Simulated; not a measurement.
# Angle-resolved view of ZrS2 on MoS2, part 5 of 5

Wanted: the spectral function of ZrS2 on MoS2 in each sheet's zone.

DFT, PBE, plane-wave PAW, default files, scalar-relativistic (the session's first sound run).

So far, ionisation potential, upper face (eV): 5.96 in steps 2, 3 and 4.

**5. With LDA**

This step: DFT, LDA, plane-wave PAW, default files, scalar-relativistic.

The run is repeated with LDA on the same cell, to see how much the levels hang on the functional.

Contents of input.yaml:

```yaml
crystal:
  lattice:
    - [6.3036713852, 0.0, 0.0]
    - [-3.1518356926, 5.4591395567, 0.0]
    - [0.0, 0.0, 23.1467899919]
  atoms:
    - { symbol: S, position: [0.3345492429, 0.3348791034, 0.6982658861] }
    - { symbol: S, position: [0.6651208966, -0.0003298605, 0.6982658861] }
    - { symbol: S, position: [1.0003298605, 0.6654507571, 0.6982658861] }
    - { symbol: Zr, position: [0.0, 0.0, 0.6360524143] }
    - { symbol: Zr, position: [0.3333333333, 0.6666666667, 0.634329672] }
    - { symbol: Zr, position: [0.6666666667, 0.3333333333, 0.6348044649] }
    - { symbol: S, position: [0.3317987434, 1.0003585116, 0.5720699469] }
    - { symbol: S, position: [0.6685597682, 0.6682012566, 0.5720699469] }
    - { symbol: S, position: [0.9996414884, 0.3314402318, 0.5720699469] }
    - { symbol: S, position: [0.0, 0.0, 0.436467236] }
    - { symbol: S, position: [-9.34181e-05, 0.5015044673, 0.4361259187] }
    - { symbol: S, position: [0.5015978854, 9.34181e-05, 0.4361259187] }
    - { symbol: S, position: [0.4984955327, 0.4984021146, 0.4361259187] }
    - { symbol: Mo, position: [0.3331703967, 0.1657955799, 0.36857611] }
    - { symbol: Mo, position: [0.3333333333, 0.6666666667, 0.3685496731] }
    - { symbol: Mo, position: [0.8342044201, 0.1673748167, 0.36857611] }
    - { symbol: Mo, position: [0.8326251833, 0.6668296033, 0.36857611] }
    - { symbol: S, position: [0.0, 0.0, 0.3008229712] }
    - { symbol: S, position: [-5.04547e-05, 0.5006367116, 0.3008096994] }
    - { symbol: S, position: [0.5006871663, 5.04547e-05, 0.3008096994] }
    - { symbol: S, position: [0.4993632884, 0.4993128337, 0.3008096994] }
kpoints:
  mp_grid: { grid: [6, 6, 1] }
scf:
  occupations: { method: fermi_dirac, width: 0.02 }
  n_extra_bands: 23
hamiltonian:
  xc: lda
  pseudopotentials: { kind: paw }
output:
  forces: true
  write_potential: true
  volumetric_format: []
  eigenstates:
    kpoints:
      - [0.0, 0.0, 0.0]
      - [-0.0625, 0.0, 0.0]
      - [-0.125, 0.0, 0.0]
      - [-0.1875, 0.0, 0.0]
      - [-0.25, 0.0, 0.0]
      - [-0.3125, 0.0, 0.0]
      # [... 29 more points ...]
      - [0.0, -0.125, 0.0]
      - [0.0, -0.0625, 0.0]
    e_range: [-6.0, 4.0]
    unfold:
      supercell_matrix: [[2, 1, 0], [-1, 1, 0], [0, 0, 1]]
      layers: { axis: 3, edges: [0.008392, 0.504272, 0.990682] }
efield:
  axis: 3
  dipole_correction: true
```

Started as:

```console
$ dft run input.yaml --threads 4 --pin off --max-ram 14336MiB --backend cpu --events-out ev --progress --plain --runs-dir out
```

Numbers of over 12 decimals in the logs are rounded to 6 here.

Output:

```text
[...]
Crystal: 21 atoms, lattice volume = 796.542 Å³
Basis set: ecut = 420 eV, 15569 PW (Γ)
Bands: 111, of which v1, the nominal top of the filled ones, is band 88 counted from 1 (87 counted from 0)
Symmetry: 3 space group operations
[...]
k-points: 8 of 36 (time reversal used)
[...]
SCF iter   1: F=—  HF=-43802.717915 eV  |F-HF|=—  |Δ(HF+E_count)|=         —  Δρ=5.48e-3  dr2=4.91e-1  ethr=1.77e-3  p=-0.116 e·Å  D=-2.62e-2 V/Å  ΔV_dip=0.61 eV  dr2_dipole=8.71e-2  V_vac-E_F(+/−)=6.01/5.40 eV  ⟨swp⟩=8.1  Hψ=4037  notcnv=0  defer=12
[...]
SCF iter  11: F=-43802.646324 eV  HF=-43802.646324 eV  |F-HF|=4.16e-8  |Δ(HF+E_count)|=   6.64e-8  Δρ=1.16e-6  dr2=4.60e-8  ethr=5.68e-11  p=-0.019 e·Å  D=-4.29e-3 V/Å  ΔV_dip=0.10 eV  dr2_dipole=8.56e-9  V_vac-E_F(+/−)=5.91/5.81 eV  ⟨swp⟩=18.8  Hψ=7702  notcnv=0
SCF 1 converged in 11 iterations: F = -43802.646324 eV  dr2 = 4.60e-8
[...]
WARN: The output density's exchange-correlation potential varies sharply where the density is thin. Do not read a vacuum level from v_tot or v_xc, or from such a field of the output density. On a cell that repeats whose density bears no net charge and no dipole along the vacuum's axis use v_es (v_loc + v_h of the components); under efield.dipole_correction with no amplitude use v_es + v_field, which holds any externa [...]
SCF converged after 11 iterations
Free energy (F): -43802.646324 eV
[...]
Internal energy: -43802.646324 eV  (E = F + TS)
E sigma→0 (E₀):  -43802.646324 eV
Entropy (-TS):   -0.000000 eV (-0.000 meV/atom)
Fermi energy:    1.904999 eV
Dipole field:    D = -0.004229 V/Å  (p = -0.018616 e·Å, saw-weighted, corrected)
Work function:   Φ+ = 5.9064 eV   Φ− = 5.8085 eV
[...]
--- Forces (eV/Å), atoms counted from 1 ---
  atom   1  S     -0.00111637    -0.00509667    -0.42085235
  atom   2  S      0.00497203     0.00158153    -0.42085235
  atom   3  S     -0.00385566     0.00351514    -0.42085235
  atom   4  Zr     0.00000000    -0.00000000     0.06324340
  atom   5  Zr    -0.00000000     0.00000000     0.06408735
  atom   6  Zr    -0.00000000    -0.00000000     0.06668032
  atom   7  S      0.01079711    -0.00106663     0.34895448
  atom   8  S     -0.00632229    -0.00881725     0.34895448
  atom   9  S     -0.00447482     0.00988389     0.34895448
  atom  10  S     -0.00000000    -0.00000000    -0.46107763
  atom  11  S      0.00882803    -0.01663843    -0.44551334
  atom  12  S     -0.01882332     0.00067392    -0.44551334
  atom  13  S      0.00999529     0.01596451    -0.44551334
  atom  14  Mo    -0.00011760     0.00035317    -0.04764750
  atom  15  Mo     0.00000000    -0.00000000    -0.04527428
  atom  16  Mo    -0.00024705    -0.00027843    -0.04764750
  atom  17  Mo     0.00036465    -0.00007474    -0.04764750
  atom  18  S     -0.00000000    -0.00000000     0.50289990
  atom  19  S      0.00051633     0.00058741     0.50126887
  atom  20  S      0.00025055    -0.00074086     0.50126887
  atom  21  S     -0.00076688     0.00015345     0.50126887
  max |Σ_I F_I| component: 8.10e-4 eV/Å
--- Band table (eV; the first three rows and the last of 8) ---
  k-point 0: bands = [... 84 lower, 0.9342, 1.2367, 1.2367, 1.6220, 2.8147, 2.8147, 3.5725, 3.5820, ... 19 higher]
  k-point 1: bands = [... 84 lower, 0.9290, 1.0805, 1.0862, 1.5754, 2.9930, 3.0476, 3.2475, 3.4698, ... 19 higher]
  k-point 2: bands = [... 84 lower, 0.8743, 1.0750, 1.0794, 1.3305, 2.6086, 3.1746, 3.2831, 3.3197, ... 19 higher]
  k-point 7: bands = [... 84 lower, 0.7673, 0.7814, 0.7829, 1.5475, 2.3820, 2.3864, 2.3897, 3.3265, ... 19 higher]
```

Elapsed: 5.1 min, on 4 threads of Arm Neoverse N1, shared host; peak memory 3.4 GiB.

Numbers from this step:

```
free energy                                                         : -43802.6463 eV
Fermi energy                                                        : 1.905 eV
gap on the k-mesh                                                   : 0.5782 eV
ionisation potential, upper face                                    : 6.190 eV
upper vacuum level less the lowest empty level (Kohn–Sham affinity) : 5.612 eV
ionisation potential, lower face                                    : 6.091 eV
```

A(k,E), total over k along the path and E. Zero: valence-band maximum.

Ten even steps from '0' (0.22 eV⁻¹) to '9' (6.09 eV⁻¹), each cell a mean:
```
222101110132223211001122111222
111343223310001232112334453111
787545664333333234555667777887
777654334543334555675443445677
444555544333333455322344443344
112233444421112211222110001221
000000011134443221100000012000
000000000000100001222111210000
000000000000000000000111000000
000000001122332211111000000000
222222333346775433211112221222
222223434688887665555433222222
333343346654336644556666643333
566644554532223453223455565655
665566544322222233332222245566
556665455432223345555555667655
234434666689999767655555543432
543356766543333456666666554345
455565444432223445676555433444
222221101123333211123311234322
222211111000000000112233332322
111234443100000123322334432111
```
Columns: k along the path (Å⁻¹) from 0 to 2.72; rows upwards: E (eV) from -5.42 to 3.98.

Peaks of A(k,E) at the labelled points: for each region the eleven nearest the zero at most, each over 6 % of that point's highest, and the highest may be left out; weight and spread sum the levels within three half widths or 0.3 eV, so near peaks share levels. Peaks of the spectral function, the first 40 of 82 rows:

| point | weight on | E (eV) | A (1/eV) | weight near the peak | rms spread of levels (eV) |
| --- | --- | --- | --- | --- | --- |
| K | total | -3.7 | 5.834 | 2.97 | 0.064 |
| K | total | -2.52 | 4.254 | 3.386 | 0.18 |
| K | total | -2.24 | 4.781 | 4.329 | 0.26 |
| K | total | -1.8 | 4.142 | 4.291 | 0.278 |
| K | total | -1.54 | 3.131 | 2.295 | 0.167 |
| K | total | -0.7 | 2.864 | 1.584 | 0.135 |
| K | total | -0.02 | 0.635 | 0.185 | 0.115 |
| K | total | 1.98 | 2.991 | 2.23 | 0.163 |
| K | total | 2.3 | 3.983 | 4.105 | 0.285 |
| K | total | 2.74 | 7.186 | 4.623 | 0.138 |
| K | total | 3.78 | 2.408 | 1.001 | 0.005 |
| K | top | -3.7 | 5.385 | 2.905 | 0.064 |
| K | top | -2.24 | 3.597 | 2.693 | 0.202 |
| K | top | 1.96 | 2.296 | 0.996 | 0.008 |
| K | top | 2.66 | 3.731 | 1.971 | 0.074 |
| K | bottom | -4.22 | 2.188 | 0.955 | 0.016 |
| K | bottom | -3.22 | 0.863 | 0.295 | 0.096 |
| K | bottom | -2.62 | 2.404 | 1.294 | 0.146 |
| K | bottom | -2.18 | 1.225 | 1.364 | 0.283 |
| K | bottom | -1.78 | 2.471 | 2.033 | 0.225 |
| K | bottom | -1.52 | 2.611 | 1.825 | 0.169 |
| K | bottom | -0.7 | 2.691 | 1.547 | 0.135 |
| K | bottom | -0.02 | 0.563 | 0.182 | 0.11 |
| K | bottom | 2.28 | 3.049 | 1.475 | 0.134 |
| K | bottom | 2.8 | 4.228 | 2.652 | 0.129 |
| K | bottom | 3.78 | 2.127 | 0.915 | 0.005 |
| Γ | total | -4.26 | 4.092 | 1.908 | 0.034 |
| Γ | total | -3.2 | 7.16 | 4.47 | 0.102 |
| Γ | total | -2.14 | 2.462 | 1.379 | 0.202 |
| Γ | total | -1.8 | 1.682 | 1.417 | 0.223 |
| Γ | total | -0.94 | 6.38 | 3.868 | 0.141 |
| Γ | total | -0.4 | 5.193 | 3.406 | 0.225 |
| Γ | total | -0.04 | 2.37 | 2.631 | 0.168 |
| Γ | total | 1.18 | 4.454 | 1.996 | 0 |
| Γ | total | 2.16 | 3.056 | 1.54 | 0.076 |
| Γ | total | 2.8 | 3.261 | 1.754 | 0.111 |
| Γ | total | 3.78 | 2.271 | 0.998 | 0.005 |
| Γ | top | -4.28 | 2.048 | 0.932 | 0.009 |
| Γ | top | -3.02 | 4.288 | 1.996 | 0.011 |
| Γ | top | -2.14 | 0.847 | 0.318 | 0.061 |

The planar mean, electrostatic potential oscillates, so the rows of the table below give means over windows of 1 Å about each position, cut where the curve ends. Its maxima inside the range that stand out by 2 % of the span (Å: eV): 7.7: -6.08, 9.4: -6.12, 11.7: 5.54. Its minima: 7.1: -7.99, 8.5: -18.7, 10.0: -8.00, 14.8: -13.6.

From the valence-band maximum. Table of planar mean, electrostatic potential by z; means over each step:

| z (Å) | planar mean, electrostatic potential (eV) |
| --- | --- |
| 0 | 6.13 |
| 1 | 6.10 |
| 2 | 6.09 |
| 3 | 6.09 |
| 4 | 6.08 |
| 5 | 5.93 |
| 6 | 2.43 |
| 7 | -7.07 |
| 8 | -11.6 |
| 9 | -12.3 |
| 10 | -7.17 |
| 11 | 1.79 |
| 12 | 4.74 |
| 13 | -3.07 |
| 14 | -7.79 |
| 15 | -10.7 |
| 16 | -5.15 |
| 17 | 2.40 |
| 18 | 6.01 |
| 19 | 6.18 |
| 20 | 6.19 |
| 21 | 6.19 |
| 22 | 6.18 |
| 23 | 6.16 |

Levels are drawn here with a half width of 0.15 eV, so heights of A(k,E) don't compare between steps with other widths.

Side by side:

| quantity | this run | base run | difference |
| --- | --- | --- | --- |
| ionisation potential, upper face (eV) | 6.1901 | 5.9584 | 0.232 |
| upper vacuum level less the lowest empty level (Kohn–Sham affinity) (eV) | 5.6119 | 5.3373 | 0.275 |
| gap on the k-mesh (eV) | 0.57820 | 0.62108 | -0.0429 |

The two runs differ clearly in the gap on the k-mesh: 0.578 eV against 0.621 eV.

**6. What came out**

- least gap of the main run, on its meshes and path: 0.62 eV
- ionisation potential, upper and lower face: 5.96 and 5.86 eV
- strongest listed peak within 13 eV of the zero, at 1486.7 eV: 12.0 eV binding, mostly S 3s
- strongest listed peak within 13 eV of the zero, at 21.2 eV: 2.8 eV binding, led by Zr 4d
- Mo 4d centre of the filled part: -3.50 eV (5.2 states an atom)

ZrS2 on MoS2 has a gap of 0.62 eV. At 21.2 eV the valence spectrum has its highest listed peaks within 10.5 eV at 0.8 eV (Mo 4d), 1.8 eV (mixed, S 3p leading), 2.8 eV (mixed, Zr 4d leading) and 5.2 eV (Mo 4d). At 1486.7 eV the valence spectrum has its highest listed peaks within 13 eV at 0.8 eV (Mo 4d), 1.7 eV (S 3p), 2.8 eV (mixed, S 3p leading), 5.2 eV (Mo 4d) and 12.0 eV (S 3s), and the deeper Zr 4p line at 27.3 eV is higher still (without the spin–orbit splitting that a measurement shows). The shell named is the one with most of the intensity, cross sections included, not always the one with most states there. In the main run, from 1486.7 eV towards hard X-rays the S 3s share grows by 11 points, as its cross section falls more slowly with photon energy than those of the shells it gains on. With unfolded onto the lower sheet's zone, the ionisation potential stays within 0.02 eV. With LDA, the ionisation potential moves from 5.96 to 6.19 eV. Semilocal Kohn–Sham gaps are too small. Each sheet is strained by 0.26 % to share the cell, which shifts its band edges from those of the free sheet. Unfolded onto one sheet's zone, the other sheet's bands appear as copies of varying weight, since they don't share its period.

[Logs are printed without paths, hosts, clocks, repeated set-up lines and the standing remarks that a program may print on its own settings, such as how far it seeks lower states.]

[Hosts, paths, dates, database ids (printed as entryN), source tags and the programs' standing remarks are cut or masked in the printed files.]

[Maps of the electrostatic potential energy from the program leave out the sawtooth potential of an applied field or a dipole correction, so their vacuum need not be flat; work functions include it.]
